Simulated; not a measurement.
# Zn3Sb4O6F6: valence-band photoemission, part 2 of 3

Wanted: projected DOS of Zn3Sb4O6F6, weighted into photoemission and X-ray emission spectra, at several levels of theory. Spin–orbit coupling is left out of the bands throughout.

DFT, PBE, plane-wave PAW, default files, scalar-relativistic (the session's first sound run).

So far: The structure; The base run.

## Step 2: The base run (continued)

Valence density in the ac plane of the conventional cell at fractional y = 0.000, with atoms of Zn and F and O within 0.2 Å of it. It is the smooth field of the valence electrons, not physical close to the nuclei.

Ten steps, logarithmic in the rise over the least value, from '_' (0 e/Å³) to '@' (33 e/Å³), each cell a mean:
```
______..==****==::::++%%##--..--++**++--..____
______..::----::....::==--......--==--..______
..______......______......______........____..
--::..____________..::----..____________....--
++==::..__________..==**++--____________..--++
**++::____________::++####==..__________..==**
++==::____________..==**++--____________..--++
--::..______________::----..______________..--
::..______....______......________..______....
==::....::----::....::==--..__..--==--..__..--
%%++::::==****==..::++%%##--..--++##++--..--##
@@**::::++####++::::**@@%%==..--**##**--..==%%
**==....--++++--....==**++::..::==++==::..::++
::..____..::::..____..::::..____..::....__..::
::..________________..::....______________..::
==--..____________..--++==::______________::==
**++::____________::++##**--..__________..--**
**++::..__________::++##**--..__________..--**
==--..____________..--++==::____________..::==
::....____..________..::::..________..____....
______....::::..____..::::..__..::::::..______
______..--++++--....==**++::..::==++==::______
______::==****==::::**@@%%==::--++**++--..____
```
Columns run along a (8.1 Å), rows up along c (8.1 Å), edges of the conventional cell, whose origin can differ from the input's. Atoms in or near the plane, at fractional coordinates: Zn at (0.00, 0.50), Zn at (0.50, 0.50), Zn at (0.50, 0.00), F at (0.25, 0.50), F at (0.75, 0.50), F at (0.50, 0.75), F at (0.50, 0.25), O at (0.00, 0.75), O at (0.00, 0.25), O at (0.25, 0.00), O at (0.75, 0.00).

ELF in the ac plane of the conventional cell at fractional y = 0.000, with atoms of Zn and F and O within 0.2 Å of it. It is the smooth field of the valence electrons, not physical close to the nuclei.

Ten even steps from '_' (0.00) to '@' (0.80), each cell a mean:
```
____::##@@%%%%@@++..______..::%%@@##%%%%==..__
..__..==%%@@@@%%--....__......**@@@@@@**::__..
++--..::==****==......::::..__::++**++--..::==
@@%%==::..::::____--**####++..__..::::..--**%%
%%@@##--....____::##@@%%@@@@==____....::++@@%%
++@@%%--....____--%%@@**%%@@**..____..::**@@##
%%@@##--________::##@@%%@@@@==________..++@@@@
@@##==..__....____--**####++..____..____::**%%
--::....--++++--__....::::..__..==**==..__..::
__....::##@@@@##::....__......++@@@@@@++......
____..==@@%%%%@@==..______..::##@@%%@@##::..__
____..==@@####@@==..________::##%%**%%##::____
____..--%%@@@@%%--..______....**@@@@@@**....__
........++%%%%++..............--##%%##--......
++==::__..----..__..--====::____::--::__..--++
@@@@**::________..++%%@@@@##--__________==%%@@
**@@%%--..______--%%@@##%%@@++..______::**@@%%
**@@%%--....____--%%@@##%%@@++..__....::**@@%%
@@@@**::......__..++%%@@@@##--____......==%%@@
##**--..::----::__..--====::....------::::==##
::::..--**%%%%**::............==##%%##==....::
____::**@@@@@@@@==..______..::##@@@@@@%%--____
____::##@@****@@++..________--@@%%++%%@@++..__
```
Columns run along a (8.1 Å), rows up along c (8.1 Å), edges of the conventional cell, whose origin can differ from the input's. Atoms in or near the plane, at fractional coordinates: Zn at (0.00, 0.50), Zn at (0.50, 0.50), Zn at (0.50, 0.00), F at (0.25, 0.50), F at (0.75, 0.50), F at (0.50, 0.75), F at (0.50, 0.25), O at (0.00, 0.75), O at (0.00, 0.25), O at (0.25, 0.00), O at (0.75, 0.00).

Electrostatic potential energy in the ac plane of the conventional cell at fractional y = 0.000, with atoms of Zn and F and O within 0.2 Å of it. With pseudopotentials it is smooth inside the atoms' cores, unlike the true potential.

Values in eV, 12 rows by 16 columns, each cell a mean:
```
 10   9   6 -17 -23   2  -2 -23 -27 -10   6 -16 -23   1   9   9
  6   7   5   6   9  11  10   4   1   9  11  10   7   5   7   7
-32  -3   7   7   9  12   9 -24 -31   1  12  10   8   6   4 -26
-23   2  10  11  11  12  11 -15 -22   5  12  12  11  10   8 -17
 -3   5  11  11  10  12   8  -1  -3   6  11  11  10  11   8  -1
-32 -14   5 -24 -30  -1  -5 -28 -31 -14   5 -24 -30  -1  -5 -28
-27 -10   7 -15 -21   3  -1 -23 -27 -10   7 -15 -21   3  -1 -23
  1   8  11  12  12  12  10   4   2   9  12  12  12  11   9   3
-31  -2   9  10  11  12  10 -24 -30   1  12  11  10   9   6 -26
-23   0   6   6   9  11  10 -15 -22   5  12  10   7   6   5 -17
  9   8   6   5   6  10   8  -1  -3   6  10   8   5   6   7   9
 10   9   6 -26 -31  -3  -5 -28 -32 -14   4 -25 -32  -3   9  10
```
Columns run along a (8.1 Å; values clipped at the 3rd and 97th percentile), rows up along c (8.1 Å), edges of the conventional cell, whose origin can differ from the input's. Atoms in or near the plane, at fractional coordinates: Zn at (0.00, 0.50), Zn at (0.50, 0.50), Zn at (0.50, 0.00), F at (0.25, 0.50), F at (0.75, 0.50), F at (0.50, 0.75), F at (0.50, 0.25), O at (0.00, 0.75), O at (0.00, 0.25), O at (0.25, 0.00), O at (0.75, 0.00).

Recipe: projected DOS times atomic cross section and asymmetry factor (linear light, 0° from the polarisation), occupied states only, Fermi edge at 77 K, a Lorentzian width of 0.2 eV growing by 0.08 eV per eV of binding energy, and a resolution of 0.45 eV. Curves are cut 10 eV under the photon energy, above any shell that the free atom's threshold puts out of reach, or at the lower edge of the window: 11.2 eV at 21.2 eV, 28.4 eV at 150 eV, 28.4 eV at 1486.7 eV, 28.4 eV at 2150 eV and 28.4 eV at 9251.7 eV. A star in tables and legends marks shells that hold the states left over by the projection (0.5 % of the filled ones), a stand-in for orbitals that the files don't project on. Matrix elements of the solid and inelastic losses aren't modelled, nor non-dipole terms, which matter above 3 keV.

How the area divides among the shells (%):

```csv
shell,21.2 eV,150 eV,1486.7 eV,2150 eV,9251.7 eV
F 2s,0.0,9.6,11.5,12.6,17.2
F 2p,35.1,22.4,1.7,1.2,0.3
O 2s,0.0,7.6,7.0,7.4,9.4
O 2p,54.5,12.4,0.7,0.5,0.1
Sb 5s,0.0,0.8,3.6,5.4,27.8
Sb 5p,5.9,0.2,2.3,3.3,8.1
Sb 4d,0.0,0.4,56.8,57.8,32.7
Zn 4s,0.0,0.1,0.4,0.6,2.2
Zn 3d,4.3,46.5,15.9,11.3,2.2
```

At this level the gap is 3.10 eV on the path.

## Step 3: With RPBE

This step: DFT, RPBE, plane-wave PAW, default files, scalar-relativistic.

The run is repeated with RPBE on the same cell, to see how much the levels hang on the functional.

The input, input.yaml:

```yaml
crystal:
  lattice:
    - [-4.06455, 4.06455, 4.06455]
    - [4.06455, -4.06455, 4.06455]
    - [4.06455, 4.06455, -4.06455]
  atoms:
    - { symbol: Sb, position: [0.67922, 0.67922, 0.67922] }
    - { symbol: Sb, position: [0.0, 0.32078, 0.0] }
    - { symbol: Sb, position: [0.0, 0.0, 0.32078] }
    - { symbol: Sb, position: [0.32078, 0.0, 0.0] }
    - { symbol: Zn, position: [0.5, 0.5, 0.0] }
    - { symbol: Zn, position: [0.5, 0.0, 0.5] }
    - { symbol: Zn, position: [0.0, 0.5, 0.5] }
    - { symbol: F, position: [0.25, 0.5, 0.75] }
    - { symbol: F, position: [0.75, 0.5, 0.25] }
    - { symbol: F, position: [0.5, 0.75, 0.25] }
    - { symbol: F, position: [0.5, 0.25, 0.75] }
    - { symbol: F, position: [0.75, 0.25, 0.5] }
    - { symbol: F, position: [0.25, 0.75, 0.5] }
    - { symbol: O, position: [0.7496, 0.7496, 0.0] }
    - { symbol: O, position: [0.2504, 0.2504, 0.0] }
    - { symbol: O, position: [0.7496, 0.0, 0.7496] }
    - { symbol: O, position: [0.0, 0.2504, 0.2504] }
    - { symbol: O, position: [0.2504, 0.0, 0.2504] }
    - { symbol: O, position: [0.0, 0.7496, 0.7496] }
kpoints:
  mp_grid: { grid: [4, 4, 4] }
  band_path:
    path:
      - [[0.0, 0.0, 0.0], [0.5, -0.5, 0.5], [0.0, 0.0, 0.5], [0.0, 0.0, 0.0], [0.25, 0.25, 0.25], [0.5, -0.5, 0.5]]
      - [[0.25, 0.25, 0.25], [0.0, 0.0, 0.5]]
    npoints: 10
scf:
  occupations: { method: fermi_dirac, width: 0.02 }
  n_extra_bands: 40
hamiltonian:
  xc: rpbe
  pseudopotentials: { kind: paw }
output:
  forces: true
  stress: true
  dos:
    projected:
      site_lists:
        Sb1: [0, 1, 2, 3]
        Zn5: [4, 5, 6]
        F8: [7, 8, 9, 10, 11, 12]
        O14: [13, 14, 15, 16, 17, 18]
    de: 0.05
    e_range: [-30, 12]
    nscf_kmesh: { grid: [8, 8, 8] }
  fatbands: true
```

Command:

```console
> dft run input.yaml --threads 4 --pin off --max-ram 8192MiB --backend cpu --events-out ev --progress --plain --runs-dir out
```

Numbers of over 12 decimals in the logs are rounded to 6 here.

What it wrote:

```text
[...]
Crystal: 19 atoms, lattice volume = 268.595 Å³
Basis set: ecut = 420 eV, 5281 PW (Γ), exchange–correlation on 96×96×96 points (8 copies of the dense FFT grid, shifted against one another)
Bands: 127, of which v1, the nominal top of the filled ones, is band 87 counted from 1 (86 counted from 0)
Symmetry: 24 space group operations
[...]
k-points: 8 of 64 (time reversal used)
[...]
SCF iter   1: F=—  HF=-44225.295809 eV  |F-HF|=—  |Δ(HF+E_count)|=         —  Δρ=6.23e-3  dr2=8.62e-2  ethr=1.77e-3  ⟨swp⟩=6.0  Hψ=4491  notcnv=0  defer=156
[...]
SCF iter   8: F=-44225.278643 eV  HF=-44225.278643 eV  |F-HF|=2.38e-8  |Δ(HF+E_count)|=   6.14e-7  Δρ=2.25e-6  dr2=1.50e-8  ethr=5.75e-11  ⟨swp⟩=15.4  Hψ=6606  notcnv=0
SCF 1 converged in 8 iterations: F = -44225.278643 eV  dr2 = 1.50e-8
[...]
NSCF: frozen V_eff on 62 k-points
[...]
SCF converged after 8 iterations
Free energy (F): -44225.278643 eV
[...]
Internal energy: -44225.278643 eV  (E = F + TS)
E sigma→0 (E₀):  -44225.278643 eV
Fermi energy:    7.872543 eV
[...]
--- Forces (eV/Å), atoms counted from 1 ---
  atom   1  Sb    -0.67508845    -0.67508845    -0.67508845
  atom   2  Sb     0.67508845    -0.67508845     0.67508845
  atom   3  Sb     0.67508845     0.67508845    -0.67508845
  atom   4  Sb    -0.67508845     0.67508845     0.67508845
  atom   5  Zn    -0.00000000     0.00000000     0.00000000
  atom   6  Zn    -0.00000000    -0.00000000    -0.00000000
  atom   7  Zn    -0.00000000    -0.00000000     0.00000000
  atom   8  F      0.00000000    -0.00000000    -0.00000000
  atom   9  F     -0.00000000     0.00000000    -0.00000000
  atom  10  F      0.00000000    -0.00000000     0.00000000
  atom  11  F      0.00000000    -0.00000000     0.00000000
  atom  12  F     -0.00000000     0.00000000    -0.00000000
  atom  13  F     -0.00000000     0.00000000    -0.00000000
  atom  14  O      0.00000000     0.00000000    -0.05623770
  atom  15  O      0.00000000     0.00000000     0.05623770
  atom  16  O      0.00000000    -0.05623770    -0.00000000
  atom  17  O      0.05623770     0.00000000    -0.00000000
  atom  18  O     -0.00000000     0.05623770    -0.00000000
  atom  19  O     -0.05623770    -0.00000000     0.00000000
  max |Σ_I F_I| component: 1.21e-16 eV/Å
--- Stress (GPa, compression-positive) ---
       11.031418       0.000000       0.000000
       -0.000000      11.031418      -0.000000
        0.000000      -0.000000      11.031418
  P = ⅓ Tr σ = 11.0314 GPa (110.314 kbar)
--- Band table (eV; the first three rows and the last of 8) ---
  k-point 0: bands = [... 83 lower, 5.7980, 6.2499, 6.2651, 6.2651, 10.6802, 10.6802, 11.3779, 11.3779, ... 36 higher]
  k-point 1: bands = [... 83 lower, 5.8456, 5.9899, 6.0965, 6.1631, 10.5307, 10.6402, 11.1793, 11.3023, ... 36 higher]
  k-point 2: bands = [... 83 lower, 5.5956, 5.7402, 5.8647, 6.0401, 10.3367, 10.6181, 10.9930, 11.3068, ... 36 higher]
  k-point 7: bands = [... 83 lower, 5.9181, 5.9181, 6.2680, 6.2680, 9.4467, 9.4467, 11.6563, 11.8226, ... 36 higher]
```

It took 61 s on 4 threads of INTEL XEON PLATINUM 8581C at 2.30GHz (Emerald Rapids), shared host; peak memory 1.8 GiB; 4 min of CPU time.

Numbers from this step:

```
free energy                                    : -44225.2786 eV
Fermi energy                                   : 7.873 eV
pressure                                       : 11.03 GPa
gap on the k-mesh                              : 3.179 eV
share of occupied states in no projected shell : 0.0045 of the occupied states in the window
gap on the path                                : 3.179 eV
least direct gap on the path                   : 3.179 eV
```

Electronic bands along the path, in eV, zero at the valence-band maximum; v1 is the highest filled band, c1 the lowest empty one:

```csv
point,v4,v3,v2,v1,c1,c2,c3,c4
Γ,-0.47,-0.02,0.00,0.00,4.41,4.41,5.11,5.11
halfway,-0.38,-0.38,-0.33,0.00,3.88,3.95,5.13,5.16
H,-0.35,-0.35,0.00,0.00,3.18,3.18,5.39,5.55
halfway,-0.48,-0.36,-0.31,-0.12,3.58,3.64,5.03,5.27
N,-0.67,-0.53,-0.40,-0.23,4.07,4.35,4.72,5.04
halfway,-0.42,-0.28,-0.17,-0.10,4.26,4.37,4.91,5.03
Γ,-0.47,-0.02,0.00,0.00,4.41,4.41,5.11,5.11
halfway,-0.51,-0.33,-0.22,-0.22,4.35,4.35,4.88,4.88
P,-0.79,-0.48,-0.48,-0.48,4.51,4.51,4.65,4.65
halfway,-0.48,-0.46,-0.30,-0.30,3.79,3.79,4.85,5.30
H,-0.35,-0.35,0.00,0.00,3.18,3.18,5.39,5.55
jump to P,-0.79,-0.48,-0.48,-0.48,4.51,4.51,4.65,4.65
halfway,-0.68,-0.51,-0.45,-0.33,4.22,4.43,4.65,4.88
N,-0.67,-0.53,-0.40,-0.23,4.07,4.35,4.72,5.04
```

Of the projections kept (Sb s, Sb p, Zn s, Zn d, F p, O s, O p, not projected), the largest for each band there; the rest of the weight can lie on other orbitals:

```csv
point,v4,v3,v2,v1,c1,c2,c3,c4
Γ,Sb p 0.27,F p 0.60,O p 0.44,O p 0.44,Sb p 0.85,Sb p 0.85,Sb p 0.68,Sb p 0.68
H,O p 0.32,O p 0.32,F p 0.37,F p 0.37,Sb p 0.79,Sb p 0.79,Sb p 0.53,Sb p 0.71
N,F p 0.31,O p 0.52,O p 0.27,O p 0.36,Sb p 0.76,Sb p 0.80,Sb p 0.66,Sb p 0.71
Γ,Sb p 0.27,F p 0.60,O p 0.44,O p 0.44,Sb p 0.85,Sb p 0.85,Sb p 0.68,Sb p 0.68
P,F p 0.30,O p 0.52,O p 0.52,O p 0.52,Sb p 0.79,Sb p 0.79,Sb p 0.65,Sb p 0.65
H,O p 0.32,O p 0.32,F p 0.37,F p 0.37,Sb p 0.79,Sb p 0.79,Sb p 0.53,Sb p 0.71
```

The DOS has structure finer than the step of the table below, so its rows give means over 1 eV, whole bins alone (the curve runs from -28.4 to 13.5 eV). Peaks (eV: height): total -28.1: 160, -17.9: 60, -8.7: 59.7, -1.7: 54.3; F 2p -5.6: 7.41, -4.0: 9.16, -2.2: 26.6, -1.7: 40.8; O 2p -8.7: 26.3, -5.2: 15.0, -1.6: 18.7, -1.2: 24.3; Zn 3d -4.8: 10.2, -4.0: 12.3, -3.8: 20.0, -3.5: 23.4; Sb 5s -17.9: 4.22, -8.7: 27.3, -0.5: 5.25.

* holds the states left over by the projection beside any projected weight of its own. Table of DOS by E, zero at the valence-band maximum; means over each step; 7 of 11 lines; values in states/eV/cell:

```csv
E (eV),total,F 2p,O 2p,Zn 3d,Sb 5s,Sb 5p,Zn 4s
-23,0,0,0,0,0,0,0
-22,0.114,0,6.4e-5,4.7e-4,4.9e-4,9.1e-4,0.0113
-21,11.9,0.00479,0.00850,0.0691,0.00919,0.110,0.305
-20,0,0,0,0,0,0,0
-19,2.00,0.00169,0.0156,0.00715,0.313,0.211,0.0257
-18,6.00,0.00425,0.0449,0.0269,0.422,0.585,0.0621
-17,4.00,0.00235,1.1e-4,0.0198,5.6e-4,0.432,0.0343
-16,0,0,0,0,0,0,0
-15,0,0,0,0,0,0,0
-14,0,0,0,0,0,0,0
-13,0,0,0,0,0,0,0
-12,0,0,0,0,0,0,0
-11,0,0,0,0,0,0,0
-10,0,0,0,0,0,0,0
-9,6.00,0.0663,2.65,0.0597,2.74,0.202,0.00424
-8,0,0,0,0,0,0,0
-7,0.0157,0.00243,0.00757,6.4e-4,0.00183,4.7e-4,0.00198
-6,3.30,0.837,1.11,0.463,0.375,0.0628,0.261
-5,17.5,4.45,5.21,5.14,0.403,1.63,0.434
-4,21.3,5.42,3.78,10.3,0.598,0.762,0.138
-3,14.4,2.33,4.24,6.35,0.270,0.852,0.0381
-2,25.8,16.0,4.27,4.18,0.265,0.589,0.0853
-1,14.7,3.71,7.13,1.84,0.791,1.01,0.0304
0,7.04,1.69,2.32,1.49,0.714,0.690,0.00445
1,0,0,0,0,0,0,0
2,0,0,0,0,0,0,0
3,0.200,0.00584,0.00188,4.3e-4,2.6e-4,0.157,0.00396
4,3.77,0.180,0.0444,0.00230,0.00666,2.95,0.0510
5,6.03,0.230,0.499,0.00703,0.0600,4.02,0.209
6,4.66,0.111,0.789,0.00426,0.0513,2.86,0.308
7,4.98,0.0952,1.05,0.00474,0.178,2.92,0.295
8,7.96,0.207,1.50,0.00922,0.627,2.88,1.91
9,2.47,0.221,0.169,0.00288,0.0298,0.113,1.26
10,2.77,0.0205,0.0843,0.00178,0.0168,0.0874,0.142
11,8.43,0.0632,0.146,0.00222,0.0281,0.157,0.200
12,6.52,0.0452,0.0616,0.00106,0.0127,0.0673,0.0537
13,11.0,0.0773,0.101,0.00111,0.0165,0.0984,0.0323
```

Simulated valence spectra by photon energy, shown to 13 eV, since a deeper line would dwarf them at some energies; the 100 % can be that line's tail at the edge; this run's widths, added to any smearing of the DOS itself: Gaussian 0.6 eV, Lorentzian 0.1 eV plus 0.08 an eV of depth. Table of intensity by binding energy, zero at the valence-band maximum; values in % of the maximum within 13 eV:

```csv
binding energy (eV),21.2 eV,150 eV,1486.7 eV,2984.3 eV,9251.7 eV
-1.0,1.78,1.76,2.35,3.27,2.21
-0.5,4.08,3.98,4.39,5.90,4.35
0.0,23.5,21.7,22.4,32.5,30.5
0.5,52.8,39.8,47.4,85.4,98.5
1.0,69.2,44.8,35.8,51.0,46.2
1.5,98.4,72.6,43.9,47.6,27.3
2.0,85.4,82.2,56.2,59.2,30.3
2.5,54.9,65.8,58.3,63.4,33.8
3.0,43.3,61.9,60.5,63.2,31.6
3.5,51.3,94.9,94.8,93.9,43.4
4.0,51.7,88.6,87.6,91.1,48.4
4.5,48.5,66.7,66.3,75.7,48.2
5.0,48.6,53.2,53.4,66.1,44.5
5.5,33.0,32.7,33.4,44.5,33.1
6.0,15.8,14.6,17.3,26.7,25.4
6.5,7.99,7.01,9.74,16.2,16.5
7.0,4.17,3.79,6.31,11.0,11.4
7.5,3.60,2.92,6.22,12.4,15.1
8.0,5.84,3.56,9.75,23.3,34.0
8.5,11.4,5.78,17.9,47.3,74.5
9.0,9.56,4.85,15.5,40.4,62.9
9.5,3.91,2.34,7.63,17.9,24.9
10.0,1.83,1.39,4.89,10.0,11.4
10.5,1.12,1.06,4.09,7.62,7.13
11.0,0.785,0.908,3.86,6.80,5.41
11.5,-,0.834,3.86,6.59,4.64
12.0,-,0.806,4.00,6.71,4.33
12.5,-,0.813,4.25,7.06,4.29
```

Spectra as before, but with a recipe of its own (widths, and in some runs the light), which changes peak heights and what is resolved: Gaussian 0.6 eV, Lorentzian 0.1 eV plus 0.08 times the binding energy, linear light, analyser at 30°, Fermi edge at 20 K; some photon energies differ too.

The two runs compared:

```csv
quantity,this run,base run,difference
gap on the path (eV),3.1787,3.098,0.0807
least direct gap on the path (eV),3.1787,3.0998,0.0789
gap on the k-mesh (eV),3.1787,3.0980,0.0807
```

The two runs differ clearly in the gap on the path: 3.18 eV against 3.10 eV.

At this level the gap is 3.18 eV on the path.

(Continued in part 3 of 3.)

[Logs are printed without paths, hosts, clocks, repeated set-up lines and the standing remarks that a program may print on its own settings, such as how far it seeks lower states.]

[Hosts, paths, dates, database ids (printed as entryN), source tags and the programs' standing remarks are cut or masked in the printed files.]

[Maps of the electrostatic potential energy from the program leave out the sawtooth potential of an applied field or a dipole correction, so their vacuum need not be flat; work functions include it.]

[Peak lists hold at most the 14 tallest peaks of each spectrum; further lines can be left out.]
